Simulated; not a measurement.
# Simulated STM of Fe monolayer on Rh(100), started antiferromagnetic, part 2 of 3

Aim: Tersoff-Hamann images and vacuum spectra of Fe monolayer on Rh(100), started antiferromagnetic.

Plane-wave DFT, PBE, built-in PAW (the session's first sound run).

So far, work function, upper face (eV): step 2 (relaxing the slab) 4.40.

## (3) Band densities for the images

This step: plane-wave DFT, PBE, built-in PAW; Tersoff-Hamann images.

In the Tersoff-Hamann model the current follows the density of the states between the Fermi level and the bias, at the tip's place. That density is a faint tail, so the mesh is dense, empty bands are added and converged tightly, and narrow windows give the spectrum.

input.yaml reads:

```yaml
crystal:
  lattice:
    - [3.8, 0.0, 0.0]
    - [0.0, 3.8, 0.0]
    - [0.0, 0.0, 24.5197183099]
  atoms:
    - { symbol: Rh, position: [0.0, 0.0, 0.3466597737] }
    - { symbol: Rh, position: [0.5, 0.5, 0.3466597737] }
    - { symbol: Rh, position: [0.0, 0.5, 0.424148429] }
    - { symbol: Rh, position: [0.5, 0.0, 0.424148429] }
    - { symbol: Rh, position: [0.0, 0.0, 0.5020384942] }
    - { symbol: Rh, position: [0.5, 0.5, 0.5020384945] }
    - { symbol: Rh, position: [0.0, 0.5, 0.5841264278] }
    - { symbol: Rh, position: [0.5, 0.0, 0.5841264278] }
    - { symbol: Fe, position: [0.0, 0.0, 0.6520018959], spin: 3.0 }
    - { symbol: Fe, position: [0.5, 0.5, 0.6520018973], spin: -3.0 }
magnetization:
  spin_polarized: true
kpoints:
  mp_grid: { grid: [16, 16, 1] }
hamiltonian:
  xc: pbe
scf:
  occupations: { method: fermi_dirac, width: 0.05 }
  convergence: { dr2_threshold: 1.0e-09 }
  n_extra_bands: 22
efield:
  axis: 3
  dipole_correction: true
  ramp_position: 0.97
  ramp_width: 0.06
output:
  band_densities:
    - { e_range: [-0.1, 0] }
    - { e_range: [-0.5, 0] }
    - { e_range: [-1.0, 0] }
    - { e_range: [0, 0.1] }
    - { e_range: [0, 0.5] }
    - { e_range: [0, 1.0] }
    - { e_range: [-2.0, -1.8] }
    - { e_range: [-1.8, -1.6] }
    - { e_range: [-1.6, -1.4] }
    - { e_range: [-1.4, -1.2] }
    - { e_range: [-1.2, -1.0] }
    - { e_range: [-1.0, -0.8] }
    - { e_range: [-0.8, -0.6] }
    - { e_range: [-0.6, -0.4] }
    - { e_range: [-0.4, -0.2] }
    - { e_range: [-0.2, 0.0] }
    - { e_range: [0.0, 0.2] }
    - { e_range: [0.2, 0.4] }
    - { e_range: [0.4, 0.6] }
    - { e_range: [0.6, 0.8] }
    - { e_range: [0.8, 1.0] }
    - { e_range: [1.0, 1.2] }
    - { e_range: [1.2, 1.4] }
    - { e_range: [1.4, 1.6] }
    - { e_range: [1.6, 1.8] }
    - { e_range: [1.8, 2.0] }
  band_residual_tolerance: 0.0001
  dos: { projected: true, e_range: [-5, 4] }
  write_potential: true
  write_density: true
  volumetric_format: npy
```

The run is started by

```console
$ dft run input.yaml --threads 4 --pin off --max-ram 6144MiB --backend cpu --events-out ev --progress --plain --runs-dir out
```

Numbers of over 12 decimals in the logs are rounded to 6 here.

What it wrote:

```text
[...]
Crystal: 10 atoms, lattice volume = 354.065 Å³
Basis set: ecut = 420 eV, 6913 PW (Γ)
Bands: 106, of which v1, the nominal top of the filled ones, is band 84 counted from 1 (83 counted from 0)
Symmetry: 8 space group operations
k-points: 45 of 256
[...]
Starting moments: Σ|m| = 6 μB on 2 of 10 sites
[...]
SCF iter   1: F=—  HF=-60183.030989 eV  |F-HF|=—  |Δ(HF+E_count)|=         —  Δρ=3.34e-2 (↑3.34e-2 ↓3.34e-2)  dr2=2.95e1  dr2_m=1.75e-1  M=0.000 μB ∫|m|=6.335 μB  β_m=0.30  ethr=3.10e-3  p=-0.000 e·Å  D=-1.24e-6 V/Å  ΔV_dip=0.00 eV  dr2_dipole=5.59e0  V_vac-E_F(+/−)=5.90/5.90 eV  ⟨swp⟩=7.7  Hψ=41370  notcnv=0  defer=167
[...]
SCF iter  16: F=-60179.784012 eV  HF=-60179.784012 eV  |F-HF|=6.55e-10  |Δ(HF+E_count)|=  1.75e-10  Δρ=1.96e-7 (↑1.96e-7 ↓1.73e-7)  dr2=4.85e-10  dr2_m=3.96e-11  M=-0.000 μB ∫|m|=6.665 μB  ethr=1.00e-12  p=0.048 e·Å  D=2.47e-2 V/Å  ΔV_dip=-0.61 eV  dr2_dipole=1.25e-11  V_vac-E_F(+/−)=4.43/5.04 eV  ⟨swp⟩=14.9  Hψ=40135  notcnv=0
SCF 1 converged in 16 iterations: F = -60179.784012 eV  dr2 = 4.85e-10
[...]
NSCF: frozen V_eff on 3 k-points
efield: sawtooth ramp at fractional position 0.9700 (kept from the solve that this one continues, or follows in the run), width 0.0600; the density the first Hamiltonian is built on has a dipole p = 0.048 e·Å; the dipole correction subtracts the counter field D = 2.47e-2 V/Å, which shifts the + side's vacuum level by -0.61 eV against the − side's; the planar-averaged density in the ramp window peaks in size at 5.2e-6 e/Å³
SCF converged after 16 iterations
Magnetization: -0.0000 μB (84.0000 up, 84.0000 down)
Absolute magnetization: 6.6602 μB (∫|ρ↑−ρ↓|, with the PAW one-centre terms)
[...]
Per-site moments (μB) at R_I (Å): [(0.013272, 1.108390), (-0.013277, 1.108390), (-7.705776439492053e-7, 1.108390), (-7.705776440685864e-7, 1.108390), (-0.096759, 1.108390), (0.096759, 1.108390), (-5.147045508650888e-7, 1.041908), (-5.147045510260205e-7, 1.041908), (2.879048, 1.041908), (-2.879045, 1.041908)]
Free energy (F): -60179.784012 eV
[...]
Internal energy: -60179.668559 eV  (E = F + TS)
E sigma→0 (E₀):  -60179.726285 eV
Entropy (-TS):   -0.115453 eV (-11.545 meV/atom)
Fermi energy:    5.279944 eV
Dipole field:    D = 0.024702 V/Å  (p = 0.048335 e·Å, saw-weighted, corrected)
Work function:   Φ+ = 4.4304 eV   Φ− = 5.0361 eV
[...]
--- Band table (eV; the first three rows and the last of 90) ---
  k-point 0 ↑: bands = [... 80 lower, 5.4909, 5.5063, 5.7512, 5.7512, 5.8642, 6.0042, 6.0421, 6.1036, ... 18 higher]
  k-point 1 ↑: bands = [... 80 lower, 5.4025, 5.4812, 5.6826, 5.7353, 5.8137, 5.9193, 6.0147, 6.0793, ... 18 higher]
  k-point 2 ↑: bands = [... 80 lower, 5.3756, 5.4169, 5.5320, 5.6550, 5.7269, 5.7607, 5.8228, 6.0145, ... 18 higher]
  k-point 44 ↓: bands = [... 80 lower, 4.9139, 5.4187, 5.5477, 5.5477, 5.5756, 5.5783, 5.8145, 5.8455, ... 18 higher]
--- Band densities, each state counted as filled ---
  window                                       electrons  max residual (eV)  cut levels
  e_range: [-0.1, 0]                 0.730469 + 0.730469             2.1e-6           0
  e_range: [-0.5, 0]                 3.800781 + 3.800781             2.1e-6           0
  e_range: [-1, 0]                   7.484375 + 7.484375             2.3e-6           0
  e_range: [0, 0.1]                  0.734375 + 0.734375             5.8e-6           0
  e_range: [0, 0.5]                  3.996094 + 3.996094             8.5e-6           0
  e_range: [0, 1]                    8.792969 + 8.792969             4.4e-5           0
  e_range: [-2, -1.8]                1.769531 + 1.769531             2.5e-6           0
  e_range: [-1.8, -1.6]              1.425781 + 1.425781             2.3e-6           0
  e_range: [-1.6, -1.4]              1.546875 + 1.546875             2.2e-6           0
  e_range: [-1.4, -1.2]              1.792969 + 1.792969             2.3e-6           0
  e_range: [-1.2, -1]                1.152344 + 1.152344             2.4e-6           0
  e_range: [-1, -0.8]                1.500000 + 1.500000             2.3e-6           0
  e_range: [-0.8, -0.6]              1.457031 + 1.457031             2.2e-6           0
  e_range: [-0.6, -0.4]              1.484375 + 1.484375             1.9e-6           0
  e_range: [-0.4, -0.2]              1.664062 + 1.664062             2.1e-6           0
  e_range: [-0.2, 0]                 1.378906 + 1.378906             2.1e-6           0
  e_range: [0, 0.2]                  1.308594 + 1.308594             8.5e-6           0
  e_range: [0.2, 0.4]                1.773438 + 1.773438             8.2e-6           0
  e_range: [0.4, 0.6]                1.882812 + 1.882812             4.4e-5           0
  e_range: [0.6, 0.8]                2.226562 + 2.226562             4.0e-5           0
  e_range: [0.8, 1]                  1.601562 + 1.601562             3.7e-5           0
  e_range: [1, 1.2]                  0.480469 + 0.480469             3.2e-5           0
  e_range: [1.2, 1.4]                0.300781 + 0.300781             4.7e-5           0
  e_range: [1.4, 1.6]                0.332031 + 0.332031             2.3e-5           0
  e_range: [1.6, 1.8]                0.242188 + 0.242188             3.4e-5           0
  e_range: [1.8, 2]                  0.414062 + 0.414062             3.8e-5           0
```

The job ended after 4.5 min (4 threads of Arm Neoverse V1, shared host; peak memory 3.5 GiB).

Numbers from this step:

* energy at zero smearing: -60179.7263 eV
* work function, upper face: 4.430 eV
* work function, lower face: 5.036 eV
* dipole along the normal: 0.04833 e·Å
* decay constant at -0.1 V: 1.102 Å⁻¹
* decay constant at -0.5 V: 1.178 Å⁻¹
* decay constant at -1 V: 1.178 Å⁻¹
* decay constant at +0.1 V: 1.067 Å⁻¹
* decay constant at +0.5 V: 1.039 Å⁻¹
* decay constant at +1 V: 1.004 Å⁻¹
* step between the vacuum levels: -0.6057 eV

Tip height over the top atom over a1 and a2. Constant current at the density 2.404e-05 e/Å^3, sample bias +0.1 V, tip polarisation 0.4 along the up spin.

Ten even steps from '_' (3.465 Å) to '@' (3.551 Å):
```
@@@@@@@@%%####**++==----::::::::----==++**####%%@@@@@@
@@@@@@%%%%##****++==----::::::::----==++****##%%%%@@@@
@@@@%%%%%%##**++++==--::::::::::::--==++++**##%%%%%%@@
%%%%%%%%##****++==----::::::::::::----==++****##%%%%%%
%%######****++++==----::::....::::----==++++****######
####******++++==----::::........::::----==++++******##
******++++++==----::::............::::----==++++++****
++++++++====----::::................::::----====++++++
========------::::......________......::::------======
------------::::......____________......::::----------
------::::::::......________________......::::::::----
::::::::::::......____________________......::::::::::
::::::::::........____________________........::::::::
::::::::::........____________________........::::::::
::::::::::::......____________________......::::::::::
------::::::::......________________......::::::::----
------------::::......____________......::::----------
========------::::......________......::::------======
++++++++====----::::................::::----====++++++
******++++++==----::::............::::----==++++++****
####******++++==----::::........::::----==++++******##
%%######****++++==----::::....::::----==++++****######
%%%%%%%%##****++==----::::::::::::----==++****##%%%%%%
@@@@%%%%%%##**++++==--::::::::::::--==++++**##%%%%%%@@
@@@@@@%%%%##****++==----::::::::----==++****##%%%%@@@@
@@@@@@@@%%####**++==----::::::::----==++**####%%@@@@@@
@@@@@@@@%%%%##**++==----::::::::----==++**##%%%%@@@@@@
```
Columns: a1 from 0 to 0.963; rows upwards: a2 from 0 to 0.963.

Tip height over the top atom over a1 and a2. Constant current at the density 3.249e-04 e/Å^3, sample bias +1 V.

Ten even steps from '0' (3.475 Å) to '9' (3.523 Å):
```
999877653211000011235677899
998876653321000012335667889
888776554322111122345567788
777766554332222223345566777
776666554433333333445566667
666555555444444444455555566
555555555555555555555555555
333444555566666666555544433
223334455667777776655443332
112233456677888877665433221
111223456778899887765432211
000123456788999988765432100
000123456789999998765432100
000123456789999998765432100
000123456788999988765432100
111223456778899887765432211
112233456677888877665433221
223334455667777776655443332
333444555566666666555544433
555555555555555555555555555
666555555444444444455555566
776666554433333333445566667
777766554332222223345566777
888776554322111122345567788
998876653321000012335667889
999877653211000011235677899
999877653211000011235677899
```
Columns: a1 from 0 to 0.963; rows upwards: a2 from 0 to 0.963.

Tip height over the top atom over a1 and a2. Constant current at the density 1.443e-04 e/Å^3, sample bias -0.5 V.

Ten even steps from '0' (3.477 Å) to '9' (3.519 Å):
```
999887654311000011345678899
999877654321000012345677899
888876654322111122345667888
887776654433222233445667778
777666555443333334455566677
666665555554444445555556666
555555555555555555555555555
444445556666666666665554444
233344556677777777665544333
112234556778888887765543221
011233456788999988765433211
000123456789999998765432100
000123456789999998765432100
000123456789999998765432100
000123456789999998765432100
011233456788999988765433211
112234556778888887765543221
233344556677777777665544333
444445556666666666665554444
555555555555555555555555555
666665555554444445555556666
777666555443333334455566677
887776654433222233445667778
888876654322111122345667888
999877654321000012345677899
999887654311000011345678899
999887654210000001245678899
```
Columns: a1 from 0 to 0.963; rows upwards: a2 from 0 to 0.963.

Tip height over the top atom over a1 and a2. Constant current at the density 1.443e-04 e/Å^3, sample bias -0.5 V, tip polarisation 0.4 along the up spin.

Values in Å, 12 rows by 16 columns, each cell a mean:
```
3.59 3.59 3.57 3.56 3.54 3.51 3.49 3.48 3.48 3.48 3.50 3.52 3.54 3.57 3.58 3.59
3.58 3.57 3.56 3.54 3.52 3.50 3.48 3.47 3.47 3.48 3.49 3.51 3.53 3.55 3.56 3.57
3.55 3.55 3.54 3.52 3.50 3.49 3.47 3.46 3.46 3.46 3.48 3.49 3.51 3.53 3.54 3.55
3.52 3.52 3.51 3.50 3.48 3.47 3.45 3.44 3.44 3.45 3.46 3.47 3.49 3.50 3.51 3.52
3.49 3.49 3.48 3.47 3.46 3.45 3.43 3.43 3.43 3.43 3.44 3.45 3.47 3.48 3.49 3.49
3.48 3.48 3.47 3.46 3.45 3.44 3.43 3.42 3.42 3.42 3.43 3.44 3.45 3.47 3.47 3.48
3.48 3.48 3.47 3.46 3.45 3.44 3.43 3.42 3.42 3.42 3.43 3.45 3.46 3.47 3.48 3.48
3.50 3.50 3.49 3.48 3.47 3.45 3.44 3.43 3.43 3.44 3.45 3.46 3.47 3.49 3.50 3.50
3.53 3.53 3.52 3.51 3.49 3.47 3.46 3.45 3.45 3.45 3.47 3.48 3.50 3.51 3.53 3.53
3.56 3.56 3.55 3.53 3.51 3.49 3.48 3.46 3.46 3.47 3.48 3.50 3.52 3.54 3.55 3.56
3.58 3.58 3.57 3.55 3.53 3.51 3.49 3.48 3.47 3.48 3.50 3.52 3.54 3.56 3.57 3.58
3.59 3.59 3.58 3.56 3.54 3.51 3.49 3.48 3.48 3.48 3.50 3.52 3.55 3.57 3.58 3.59
```
Columns: a1 from 0 to 0.963; rows upwards: a2 from 0 to 0.963.

Density over a1 and a2. Constant height 3.5 Å over the top atom, sample bias +1 V.

Values in units of 1e-4 e/Å³, 12 rows by 16 columns, each cell a mean:
```
3.4 3.4 3.3 3.3 3.2 3.2 3.1 3.1 3.1 3.1 3.2 3.2 3.3 3.3 3.3 3.4
3.3 3.3 3.3 3.3 3.2 3.2 3.2 3.2 3.2 3.2 3.2 3.2 3.3 3.3 3.3 3.3
3.3 3.3 3.3 3.3 3.2 3.2 3.2 3.2 3.2 3.2 3.2 3.2 3.3 3.3 3.3 3.3
3.2 3.2 3.2 3.2 3.3 3.3 3.3 3.3 3.3 3.3 3.3 3.3 3.2 3.2 3.2 3.2
3.1 3.1 3.2 3.2 3.3 3.3 3.3 3.4 3.4 3.4 3.3 3.3 3.2 3.2 3.2 3.1
3.1 3.1 3.2 3.2 3.3 3.3 3.4 3.4 3.4 3.4 3.3 3.3 3.2 3.2 3.1 3.1
3.1 3.1 3.2 3.2 3.3 3.3 3.4 3.4 3.4 3.4 3.3 3.3 3.2 3.2 3.1 3.1
3.2 3.2 3.2 3.2 3.3 3.3 3.3 3.3 3.3 3.3 3.3 3.3 3.2 3.2 3.2 3.2
3.2 3.2 3.2 3.2 3.3 3.3 3.3 3.3 3.3 3.3 3.3 3.3 3.2 3.2 3.2 3.2
3.3 3.3 3.3 3.3 3.2 3.2 3.2 3.2 3.2 3.2 3.2 3.2 3.3 3.3 3.3 3.3
3.4 3.3 3.3 3.3 3.2 3.2 3.2 3.1 3.1 3.1 3.2 3.2 3.3 3.3 3.3 3.4
3.4 3.4 3.3 3.3 3.2 3.2 3.1 3.1 3.1 3.1 3.2 3.2 3.3 3.3 3.4 3.4
```
Columns: a1 from 0 to 0.963; rows upwards: a2 from 0 to 0.963.

The local density of states 4 A over the top atom by energy, zero at the Fermi level; values in e/(Å³ eV):

```
energy (eV)  mean over the cell  over the first top atom  over the second top atom  over Fe (atom 9)  over Rh (atom 7)
      -1.90              1.4e-5                   1.4e-5                    1.4e-5            1.4e-5            1.4e-5
      -1.70              7.1e-6                   6.9e-6                    6.9e-6            6.9e-6            7.2e-6
      -1.50              6.4e-6                   5.9e-6                    6.0e-6            5.9e-6            6.7e-6
      -1.30              1.2e-5                   1.0e-5                    1.0e-5            1.0e-5            1.4e-5
      -1.10              1.1e-5                   1.1e-5                    1.1e-5            1.1e-5            1.1e-5
      -0.90              1.4e-5                   1.3e-5                    1.3e-5            1.3e-5            1.5e-5
      -0.70              1.5e-5                   1.5e-5                    1.5e-5            1.5e-5            1.5e-5
      -0.50              4.4e-5                   4.4e-5                    4.4e-5            4.4e-5            4.4e-5
      -0.30              9.5e-5                   9.8e-5                    9.9e-5            9.8e-5            9.2e-5
      -0.10              1.0e-4                   1.1e-4                    1.1e-4            1.1e-4            9.9e-5
      -0.05              8.7e-5                   8.9e-5                    9.0e-5            8.9e-5            8.5e-5
       0.05              8.3e-5                   8.5e-5                    8.5e-5            8.5e-5            8.2e-5
       0.10              7.3e-5                   7.4e-5                    7.4e-5            7.4e-5            7.2e-5
       0.30              6.0e-5                   6.2e-5                    6.2e-5            6.2e-5            5.9e-5
       0.50              8.7e-5                   8.7e-5                    8.7e-5            8.7e-5            8.7e-5
       0.70              1.5e-4                   1.6e-4                    1.6e-4            1.6e-4            1.5e-4
       0.90              2.3e-4                   2.4e-4                    2.4e-4            2.4e-4            2.2e-4
       1.10              5.7e-5                   6.0e-5                    6.0e-5            6.0e-5            5.4e-5
       1.30              9.8e-5                   1.0e-4                    1.0e-4            1.0e-4            9.7e-5
       1.50              1.4e-4                   1.4e-4                    1.4e-4            1.4e-4            1.4e-4
       1.70              9.6e-5                   9.7e-5                    9.7e-5            9.7e-5            9.4e-5
       1.90              4.7e-4                   4.7e-4                    4.8e-4            4.7e-4            4.6e-4
```

Spin polarisation of the vacuum states at 4 A against energy, zero at the Fermi level:

```csv
energy (eV),mean over the cell,over the first top atom,over the second top atom,over Fe (atom 9),over Rh (atom 7)
-1.90,8.9e-5,0.167,-0.165,0.167,0.00159
-1.70,9.1e-5,0.176,-0.175,0.176,0.00162
-1.50,9.6e-5,0.254,-0.253,0.254,0.00185
-1.30,1.1e-4,0.00878,-0.00875,0.00878,0.00111
-1.10,9.8e-5,-0.00177,0.00175,-0.00177,0.00104
-0.90,1.0e-4,0.0715,-0.0709,0.0715,0.00126
-0.70,9.5e-5,0.0839,-0.0833,0.0839,0.00129
-0.50,9.3e-5,0.230,-0.229,0.230,0.00180
-0.30,8.5e-5,0.502,-0.498,0.502,0.00283
-0.10,8.6e-5,0.403,-0.400,0.403,0.00249
-0.05,9.1e-5,0.254,-0.253,0.254,0.00191
0.05,9.7e-5,0.180,-0.179,0.180,0.00163
0.10,9.8e-5,0.162,-0.161,0.162,0.00157
0.30,9.6e-5,0.152,-0.151,0.152,0.00153
0.50,1.0e-4,0.0451,-0.0448,0.0451,0.00114
0.70,1.1e-4,-0.240,0.239,-0.240,1.4e-4
0.90,9.7e-5,-0.199,0.198,-0.199,2.6e-4
1.10,9.2e-5,-0.0315,0.0313,-0.0315,9.0e-4
1.30,1.0e-4,0.0987,-0.0982,0.0987,0.00135
1.50,9.8e-5,-0.135,0.135,-0.135,5.1e-4
1.70,9.6e-5,-0.0130,0.0129,-0.0130,9.4e-4
1.90,9.9e-5,0.0410,-0.0408,0.0410,0.00113
```

States from 0 to 0.1 eV. The planar mean of the window's density by height over the top atom:

```
height over the top atom (Å)  planar mean of the window's density (e/Å³)
                        1.50                                     0.00111
                        1.75                                      7.3e-4
                        2.00                                      4.7e-4
                        2.25                                      2.9e-4
                        2.50                                      1.8e-4
                        2.75                                      1.1e-4
                        3.00                                      6.7e-5
                        3.25                                      4.0e-5
                        3.50                                      2.4e-5
                        3.75                                      1.4e-5
                        4.00                                      8.3e-6
                        4.25                                      4.9e-6
                        4.50                                      2.8e-6
                        4.75                                      1.6e-6
                        5.00                                      9.4e-7
                        5.25                                      5.4e-7
                        5.50                                      3.1e-7
                        5.75                                      1.8e-7
                        6.00                                      1.0e-7
                        6.25                                      5.8e-8
                        6.50                                      3.3e-8
                        6.75                                      1.9e-8
                        7.00                                      1.1e-8
```

Projected DOS per atom over height of the atomic layer and energy from the Fermi level. Layers: Rh2 Rh2 Rh2 Rh2 Fe2 from below.

Values in states/eV, 22 rows by 5 columns, each cell a mean:
```
0.11 0.15 0.12 0.14 0.14
0.21 0.24 0.20 0.21 0.18
0.16 0.20 0.16 0.22 0.17
0.28 0.27 0.25 0.28 0.29
0.18 0.20 0.20 0.21 0.25
0.32 0.27 0.25 0.30 0.43
0.36 0.23 0.21 0.25 0.34
0.72 0.73 0.92 1.40 3.40
1.90 1.94 1.73 1.33 2.89
1.74 1.58 1.36 0.90 1.28
2.29 1.50 1.25 1.11 1.62
2.38 1.31 1.62 1.10 0.74
1.84 1.21 1.51 1.49 1.04
2.16 1.13 1.41 1.45 1.19
2.05 0.96 1.25 1.78 1.60
1.99 1.92 1.92 2.08 2.75
1.73 1.70 2.03 1.34 1.48
1.39 1.26 1.94 1.21 2.01
1.13 1.17 1.36 1.20 1.42
1.34 1.49 0.96 1.55 1.41
1.18 1.83 0.88 1.85 0.86
1.15 2.27 1.63 2.46 1.17
```
Columns: height of the atomic layer (Å) from 8.5 to 16.0 (not evenly spaced); rows upwards: energy from the Fermi level (eV) from -4.97 to 3.92.

Site moment by atom:

```
atom  site moment (μB)
 Rh1              0.01
 Rh2             -0.01
 Rh3              0.00
 Rh4              0.00
 Rh5             -0.10
 Rh6              0.10
 Rh7              0.00
 Rh8              0.00
 Fe9              2.88
Fe10             -2.88
```

Spin density in the ca plane at fractional y = 0.000, with atoms of Rh and Fe within 0.2 Å of it.

Ten even steps from '0' (-0.1 e/Å³) to '9' (5.5 e/Å³), each cell a mean:
```
00000000000000000000000264100000000000000000
00000000000000000000000010000000000000000000
00000000000000000000000000000000000000000000
00000000000000000000000000000000000000000000
00000000000000000000000000000000000000000000
00000000000000000000000000000000000000000000
00000000000000000000000000000000000000000000
00000000000000000000000000000000000000000000
00000000000000000000000132000000000000000000
00000000000000000000000397100000000000000000
```
Columns run along c (16.0 Å, from fractional 0.29 to 0.94 of the cell), rows up along a (3.8 Å). Atoms in or near the plane, at fractional coordinates: Rh at (0.35, 0.00), Rh at (0.42, 0.50), Rh at (0.50, 0.00), Rh at (0.58, 0.50), Fe at (0.65, 0.00).

(Continued in part 3 of 3.)

[Logs are printed without paths, hosts, clocks, repeated set-up lines and the standing remarks that a program may print on its own settings, such as how far it seeks lower states.]

[Hosts, paths, dates, database ids (printed as entryN), source tags and the programs' standing remarks are cut or masked in the printed files.]
